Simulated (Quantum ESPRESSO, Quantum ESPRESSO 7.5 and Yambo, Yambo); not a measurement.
# HfS2 (1T monolayer): G0W0 with Yambo, start to end

Aim: the G0W0 gap of HfS2 (1T monolayer) on PBE, step by step.

Method: PBE and many-body steps on it, plane waves, in Quantum ESPRESSO 7.5 and Yambo 5.3.0.

Report form: the programs' logs are mostly left out.

### Step 1. Starting point

The cell holds 3 atoms: 1 Hf and 2 S. Its edges and angles: a = 3.650 Å, b = 3.650 Å, c = 16.000 Å, α = 90.0°, β = 90.0°, γ = 120.0°. Vacuum lies along c.

The structure was relaxed with PBE. The runs that relaxed it are not among those shown. Spin-orbit coupling is left out unless a step names it.

### Step 2. Ground state

This step: Quantum ESPRESSO 7.5; DFT, PBE, plane waves, norm-conserving pseudopotentials.

The ground-state density comes first.

pw.in

```
&control
  calculation = 'scf'
  prefix = 'x'
  outdir = 'o'
  pseudo_dir = 'pseudo'
/
&system
  ibrav = 0
  nat = 3
  ntyp = 2
  ecutwfc = 50.0
  nbnd = 17
  force_symmorphic = .true.
/
&electrons
  conv_thr = 1e-10
  electron_maxstep = 80
  mixing_beta = 0.5
/
ATOMIC_SPECIES
  Hf 178.49 Hf.upf
  S 32.06 S.upf
CELL_PARAMETERS angstrom
  3.6503445249 -0.0000000002 0.0000000000
  -1.8251722622 3.1612910912 0.0000000000
  0.0000000000 0.0000000000 16.0000000000
ATOMIC_POSITIONS crystal
  Hf 0.0000000000 0.0000000000 0.5000000000
  S 0.3333333333 0.6666666667 0.5903232012
  S 0.6666666667 0.3333333333 0.4096767988
K_POINTS automatic
  9 9 1 0 0 0
```

Run with:

```console
$ OMP_NUM_THREADS=1 mpirun -n 8 pw.x -nk 8 -in pw.in > pw.out
```

The job ended after 6.1 s (8 MPI ranks of Arm Neoverse V1, shared host; peak memory 0.75 GiB; 48 s of CPU time).

Numbers from this step:

```yaml
total_energy: -2140.4697 eV
gap: 1.352 eV
k_of_the_valence_top: 0, 0, 0
k_of_the_conduction_bottom: 0, 0.4444, 0
least_direct_gap: 2.101 eV
```

The gap is indirect, with the least direct gap 0.75 eV higher.

### Step 3. Bands along the symmetry lines

Levels along a band path, at the cheap level, show where the edges lie and whether the meshes to come will hold them.

pw.in

```
&control
  calculation = 'bands'
  prefix = 'x'
  outdir = 'o'
  pseudo_dir = 'pseudo'
/
&system
  ibrav = 0
  nat = 3
  ntyp = 2
  ecutwfc = 50.0
  nbnd = 18
  force_symmorphic = .true.
/
&electrons
  conv_thr = 1e-9
  electron_maxstep = 80
  diago_full_acc = .true.
  diago_thr_init = 5e-6
/
ATOMIC_SPECIES
  Hf 178.49 Hf.upf
  S 32.06 S.upf
CELL_PARAMETERS angstrom
  3.6503445249 -0.0000000002 0.0000000000
  -1.8251722622 3.1612910912 0.0000000000
  0.0000000000 0.0000000000 16.0000000000
ATOMIC_POSITIONS crystal
  Hf 0.0000000000 0.0000000000 0.5000000000
  S 0.3333333333 0.6666666667 0.5903232012
  S 0.6666666667 0.3333333333 0.4096767988
K_POINTS crystal
  25
  0.00000000 0.00000000 0.00000000 1
  0.06250000 0.00000000 0.00000000 1
  0.12500000 0.00000000 0.00000000 1
  0.18750000 0.00000000 0.00000000 1
  0.25000000 0.00000000 0.00000000 1
  0.31250000 0.00000000 0.00000000 1
  0.37500000 0.00000000 0.00000000 1
  0.43750000 0.00000000 0.00000000 1
  0.50000000 0.00000000 0.00000000 1
  0.47916667 0.04166667 0.00000000 1
  0.45833333 0.08333333 0.00000000 1
  0.43750000 0.12500000 0.00000000 1
  0.41666666 0.16666666 0.00000000 1
  0.39583333 0.20833333 0.00000000 1
  0.37500000 0.25000000 0.00000000 1
  0.35416666 0.29166666 0.00000000 1
  0.33333333 0.33333333 0.00000000 1
  0.29166666 0.29166666 0.00000000 1
  0.25000000 0.25000000 0.00000000 1
  0.20833333 0.20833333 0.00000000 1
  0.16666666 0.16666666 0.00000000 1
  0.12500000 0.12500000 0.00000000 1
  0.08333333 0.08333333 0.00000000 1
  0.04166667 0.04166667 0.00000000 1
  0.00000000 0.00000000 0.00000000 1
```

Run time: 4 s. Hardware: 8 MPI ranks; peak memory 0.69 GiB; 31 s of CPU time.

This step gave:

```yaml
gap: 1.333 eV
k_of_the_valence_top: 0, 0, 0
k_of_the_conduction_bottom: 0.5, 0, 0
least_direct_gap: 2.101 eV
```

The gap is 1.333 eV, −0.019 eV from the run before at this level.

Electronic bands along the path, in eV, zero at the top of the highest filled band:

```csv
point,band 9,band 10,band 11,band 12,band 13,band 14,band 15,band 16
Γ,-2.59,-0.83,0.00,0.00,2.10,2.10,2.85,5.32
halfway,-2.34,-2.33,-0.88,-0.49,1.72,3.35,3.71,5.05
M,-2.36,-2.21,-1.24,-1.04,1.33,4.12,4.16,6.24
halfway,-2.34,-2.17,-1.84,-1.32,2.15,3.86,3.95,5.64
K,-3.35,-1.80,-1.80,-1.73,2.81,3.65,3.65,5.93
halfway,-2.65,-2.08,-1.52,-0.53,2.45,2.70,4.13,5.04
Γ,-2.59,-0.83,0.00,0.00,2.10,2.10,2.85,5.32
```

### Step 4. Empty states on the mesh, 6×6×1 mesh, 369 bands

The sums over transitions need many empty states on a uniform mesh; this step solves for them.

pw.in

```
&control
  calculation = 'nscf'
  prefix = 'x'
  outdir = 'o'
  pseudo_dir = 'pseudo'
/
&system
  ibrav = 0
  nat = 3
  ntyp = 2
  ecutwfc = 50.0
  nbnd = 369
  force_symmorphic = .true.
/
&electrons
  conv_thr = 1e-9
  electron_maxstep = 80
  diago_full_acc = .true.
  diago_thr_init = 5e-6
/
ATOMIC_SPECIES
  Hf 178.49 Hf.upf
  S 32.06 S.upf
CELL_PARAMETERS angstrom
  3.6503445249 -0.0000000002 0.0000000000
  -1.8251722622 3.1612910912 0.0000000000
  0.0000000000 0.0000000000 16.0000000000
ATOMIC_POSITIONS crystal
  Hf 0.0000000000 0.0000000000 0.5000000000
  S 0.3333333333 0.6666666667 0.5903232012
  S 0.6666666667 0.3333333333 0.4096767988
K_POINTS automatic
  6 6 1 0 0 0
```

Run with:

```console
$ OMP_NUM_THREADS=1 mpirun -n 8 pw.x -nk 4 -in pw.in > pw.out
```

It took 49 s on 8 MPI ranks; peak memory 1.5 GiB; 6.5 min of CPU time.

This step gave:

| Quantity | Value |
| --- | --- |
| gap | 1.333 eV |
| k of the valence top | 0, 0, 0 |
| k of the conduction bottom | 0, -0.5, 0 |
| least direct gap | 2.101 eV |
| k points computed | 7 |
| lowest point of the top converged band, above the valence top | 88.6349 eV |

On this mesh the gap is 1.333 eV.

### Step 5. Conversion and set-up

This step: Yambo 5.3.0; conversion and set-up on PBE, plane waves, norm-conserving pseudopotentials.

The states are converted to the many-body program's format and the q mesh is built.

Run with:

```console
$ (cd o/x.save; p2y > p2y.log; mv SAVE ../..); yambo > setup.log
```

### Step 6. Screening and self-energy, 6×6×1 mesh, 369 bands, screening to 176.9 eV

Now the one-shot GW correction: screening in the RPA, then the self-energy of the levels asked for.

This step: G0W0 on PBE, plane waves, norm-conserving pseudopotentials.

gw3.in

```
HF_and_locXC
gw0
dyson
ppa
em1d
rim_cut
rim_w
RandQpts= 3000000
RandGvec= 100 RL
CUTGeo= "slab z"
RandGvecW= 9 RL
EXXRLvcs= 50 Ry
VXCRLvcs= 200 Ry
Chimod= "HARTREE"
% BndsRnXp
 1 | 369 |
%
NGsBlkXp= 13 Ry
% LongDrXp
 1 | 1 | 0 |
%
% GbndRnge
 1 | 369 |
%
DysSolver= "n"
ExtendOut
PPAPntXp= 27.21138 eV
% QPkrange
 1 | 1 | 11 | 14 |
 4 | 4 | 11 | 14 |
%
```

Run with:

```console
$ OMP_NUM_THREADS=1 mpirun -n 8 yambo -F gw3.in -J gw3 -C gw3 > gw3.log
```

Numbers from this step:

| Property | Result |
| --- | --- |
| G0W0 gap on the points computed | 2.976 eV |
| starting gap on the mesh | 1.333 eV |
| k of the valence top | 0, 0, 0 |
| k of the conduction bottom | 0, -0.5, 0 |
| least direct G0W0 gap on the computed points | 3.943 eV |
| Z at the valence top | 0.7545 |
| Z at the conduction bottom | 0.7699 |

The gap on the mesh goes from 1.33 eV to 2.98 eV, a correction of +1.64 eV.

Limits: finite bands, cutoff and mesh; no spin-orbit coupling. v1 is the top filled band, c1 the lowest empty one. The levels before and after the correction (eV, zero at the valence-band top of each column):

```csv
,conduction bottom,valence top
Kohn-Sham,1.33,0.00
G0W0,2.98,0.00
```

|  | level | energy (eV) |
| --- | --- | --- |
| Kohn-Sham | Γ v2-v1 | 0.000 |
| Kohn-Sham | Γ c1-c2 | 2.101 |
| Kohn-Sham | (0 -0.5 0) v2 | -1.238 |
| Kohn-Sham | (0 -0.5 0) v1 | -1.045 |
| Kohn-Sham | (0 -0.5 0) c1 | 1.333 |
| Kohn-Sham | (0 -0.5 0) c2 | 4.116 |
| G0W0 | Γ v2-v1 | 0.000 |
| G0W0 | Γ c1-c2 | 3.943 |
| G0W0 | (0 -0.5 0) v2 | -1.364 |
| G0W0 | (0 -0.5 0) v1 | -1.128 |
| G0W0 | (0 -0.5 0) c1 | 2.976 |
| G0W0 | (0 -0.5 0) c2 | 6.152 |

### Step 7. Where the time went

Times are wall times on the hardware named with each run, good to a factor of about two.

| step | time | memory (GiB) |
| --- | --- | --- |
| ground state | 6.1 s | 0.75 |
| bands along the symmetry lines | 4 s | 0.69 |
| empty states on the mesh | 49 s | 1.5 |

### Step 8. What came out

```yaml
pbe_gap: 1.33 eV, indirect
g0w0_gap_on_the_mesh: 2.98 eV
gw_settings: 6×6×1 mesh, 369 bands, screening to 176.9 eV, Godby-Needs plasmon pole
known_limits: not at the basis limit; no spin-orbit coupling
```

G0W0 moves the gap on the mesh from 1.33 eV to 2.98 eV (+1.64 eV), with Z of 0.75 and 0.77 at the edges. Only 2 of the mesh's irreducible points were corrected, so a valley elsewhere could overtake. The dearest step here is «screening and self-energy». Bands and cutoff are finite, so the gap is not at the basis limit. The miss can reach some tenths of an eV and take either sign; the mesh is an error of its own. In the G0W0 run levels were corrected at 2 k points alone, so a gap called «on the mesh» is the least over those, and an edge elsewhere would be missed. The many-body steps are scalar-relativistic: spin-orbit coupling is not in them.

[Paths, hosts, dates, memory and timing lines, banners, echoed tables and standing remarks are left out of the program output.]

[Logs are printed without paths, hosts, clocks, repeated set-up lines and the standing remarks that a program may print on its own settings, such as how far it seeks lower states.]

[Runs of the session that timed out or met a known fault of the program may be left out.]

[Hosts, paths, dates, database ids (printed as entryN), source tags and the programs' standing remarks are cut or masked in the printed files.]
